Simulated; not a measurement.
## In2O (model cell, started as cuprite), mode at q = (0, -0.5, -0.5) of 152.4i cm⁻¹, pattern of space group no. 49: energy from the parent against largest atomic shift, fitted and tested on a withheld row

System: In2O (model cell, started as cuprite), mode at q = (0, -0.5, -0.5) of 152.4i cm⁻¹, pattern of space group no. 49, 4 O and 8 In in the cell. Cell as run: a = 5.024, b = 7.105, c = 7.105 Å, angles 90.0, 90.0, 90.0°, 12 atoms. From the study “In2O (model cell, started as cuprite): following an unstable mode”.

Method: DFT PBEsol, scalar-relativistic, plane waves, PAW. Settings shared by all rows: cutoff 420 eV, Methfessel-Paxton occupations, smearing width 0.2 eV. Of the 6 patterns followed to their end from this parent, this one ends 205 meV/atom above the lowest, Pmma. Another end point lies within 1 meV/atom; how such a difference moves with mesh and cutoff was not tested. Each path keeps the symmetry of its pattern, so a lower phase may lie along a pattern not tried. A phonon run warned that its eigensolver left some bands unconverged in a pass. The starting cell was built on a prototype and not taken from a measurement, so the phase need not exist.

Results; the value marked ? is withheld:

```csv
largest atomic shift (Å),energy from the parent (meV/atom)
0,0.00
0.04,-0.47
0.08,-1.63
0.14,?
0.22,-1.16
0.32,19.64
```

**Question.** Fit the rows given and predict the energy from the parent at largest atomic shift = 0.14 Å.

**Law.** Measured from the parent, where it is zero, the energy is expanded in even powers of the amplitude, as for a mode whose two signs are alike. In symbols, E = c2 u² + c4 u⁴ + c6 u⁶, with energy from the parent in meV/atom.

**Fit.** Least squares on 4 rows gives c2 = -295.439, c4 = 6371.54 and c6 = -15755.7.

```csv
largest atomic shift (Å),computed,fit,computed − fit
0.04,-0.47,-0.456,-0.014
0.08,-1.63,-1.634,0.004
0.22,-1.16,-1.160,0.000
0.32,19.64,19.640,0.000
```

The quadratic term is negative, so the parent is unstable along this mode; the fit's minimum lies at u = 0.16 Å, 3.65 meV/atom down.

**Prediction.** At largest atomic shift = 0.14 Å the law predicts -3.462 meV/atom. The computed value is -3.48 meV/atom, 0.018 below the prediction. The row lies between fitted rows, so this is an interpolation.

Measured cost of this study's runs, whether or not they are used above (PBEsol, In2O, cutoff 420 eV), all on 8 threads of Intel Xeon Platinum 8488C (Sapphire Rapids), shared host:

| run | atoms | k-mesh | q-mesh | runs | wall time |
| --- | --- | --- | --- | --- | --- |
| SCF | 6 | 4×4×4 | – | 1 | 1.6 s |
| cell relaxation | 6 | 8×8×8 | – | 3 | 2.5 to 11 s each |
| DFPT phonons | 6 | 8×8×8 | – | 1 | 28 s |
| DFPT phonons | 6 | 8×8×8 | 2×2×2 | 1 | 2.2 min |
| SCF | 12 | 8×8×4 | – | 24 | 4.1 to 40 s each |
| cell relaxation | 12 | 8×8×4 | – | 3 | 2.1 to 2.6 min each |
| cell relaxation | 6 | 6×12×8 | – | 1 | 16 s |
| DFPT phonons | 6 | 6×12×8 | – | 1 | 79 s |
| SCF | 12 | 8×6×6 | – | 15 | 4.5 to 9.6 s each |
| cell relaxation | 12 | 8×6×6 | – | 1 | 5.4 min |

[Logs are printed without paths, hosts, clocks, repeated set-up lines and the standing remarks that a program may print on its own settings, such as how far it seeks lower states.]

[Hosts, paths, dates, database ids (printed as entryN), source tags and the programs' standing remarks are cut or masked in the printed files.]
